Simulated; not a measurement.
Computed results, one entry a study.

```
Stack of 1T-CdI2 under bismuthene, unshifted in a perpendicular field
1.0
     4.28235    0.00000    0.00000
    -2.14118    3.70863    0.00000
     0.00000    0.00000   26.57633
I Cd Bi
2 1 2
Direct
  0.66667 0.33333 0.33865
  0.33333 0.66667 0.46763
  0.00000 0.00000 0.40302
  0.66667 0.33333 0.59670
  0.33333 0.66667 0.66135
# method: plane-wave DFT, r2SCAN-D4, built-in PAW (and 2 further levels or steps)
# program: unnamed code
# settings of one run: cutoff 500 eV, 12×12×1 k-mesh, smearing width 0.05 eV, 2 layers, stack of 1T-CdI2 under bismuthene, unshifted, PAW set soft 2
# cost: 11 runs, 10 min in all on 4 threads of Intel Xeon Platinum 8488C (Sapphire Rapids), shared host (the runs of this entry)
# notes: The program’s warnings: xc potential rough in thin density. Semilocal functionals give gaps that are too small, and excitons are not included. Spin-orbit coupling is left out, which matters for the bands of elements this heavy.
# gap without field: 0.448 eV
# ionisation energy, upper face: 4.32 eV
# electron affinity, upper face: 3.87 eV
# step between the vacuum levels: 0.0715 eV
# equivalent conductor thickness, atoms held: 10.1 Å
# equivalent conductor thickness, atoms relaxed: 10.4 Å
```

[Logs are printed without paths, hosts, clocks, repeated set-up lines and the standing remarks that a program may print on its own settings, such as how far it seeks lower states.]

[Hosts, paths, dates, database ids (printed as entryN), source tags and the programs' standing remarks are cut or masked in the printed files.]

[Maps of the electrostatic potential energy from the program leave out the sawtooth potential of an applied field or a dipole correction, so their vacuum need not be flat; planar profiles and work functions include it.]
